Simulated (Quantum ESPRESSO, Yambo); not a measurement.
Ti2CO2 (MXene monolayer), treated twice.

The cell holds 5 atoms: 1 C, 2 Ti and 2 O. Its edges and angles: a = 3.029 Å, b = 3.029 Å, c = 18.000 Å, α = 90.0°, β = 90.0°, γ = 120.0°. Vacuum lies along c.

```xyz
5
Lattice="3.0291 0.0000 0.0000 -1.5146 2.6233 0.0000 0.0000 0.0000 18.0000" Properties=species:S:1:pos:R:3
C     0.0000    0.0000    9.0000
Ti    0.0000    1.7489   10.3068
Ti    1.5146    0.8744    7.6932
O     1.5146    0.8744   11.2105
O     0.0000    1.7489    6.7895
```

The structure was relaxed with PBE. The runs that relaxed it are not among those shown.

The first (Yambo, G0W0 on PBE, norm-conserving files, 9×9×1 mesh, 108 bands, screening to 108.8 eV, Godby-Needs plasmon pole) moved the gap on the mesh from 0.36 eV to 1.11 eV.

Q: What gap does the second give (Yambo, G0W0 on PBE, norm-conserving files, 9×9×1 mesh, 210 bands, screening to 136.1 eV, Godby-Needs plasmon pole)?

1.17 eV, that is +0.06 eV from the first. More bands and a higher cutoff deepen the correlation part, unequally for the two edges.

In the G0W0 run levels were corrected at 2 k points alone, so a gap called «on the mesh» is the least over those, and an edge elsewhere would be missed.

Measured cost of this study's runs, whether or not they are used above (PBE, Ti2CO2, 5 atoms, cutoff 76 Ry), all on 8 MPI ranks of Intel Xeon at 2.60GHz (Ice Lake), shared host:

| program | run | k-mesh | bands | wall time |
| --- | --- | --- | --- | --- |
| Quantum ESPRESSO's pw.x | SCF | 12×12×1 | – | 23 s |
| Quantum ESPRESSO's pw.x | states at fixed density | 9×9×1 | 210 | 23 s |

Each time is that of one step. Some steps read the files of earlier runs, which need not all be listed here.

[Paths, hosts, dates, memory and timing lines, banners, echoed tables and standing remarks are left out of the program output.]

[Logs are printed without paths, hosts, clocks, repeated set-up lines and the standing remarks that a program may print on its own settings, such as how far it seeks lower states.]

[Runs of the session that timed out or met a known fault of the program may be left out.]

[Hosts, paths, dates, database ids (printed as entryN), source tags and the programs' standing remarks are cut or masked in the printed files.]

[This study's Quantum ESPRESSO runs used version 7.5.]
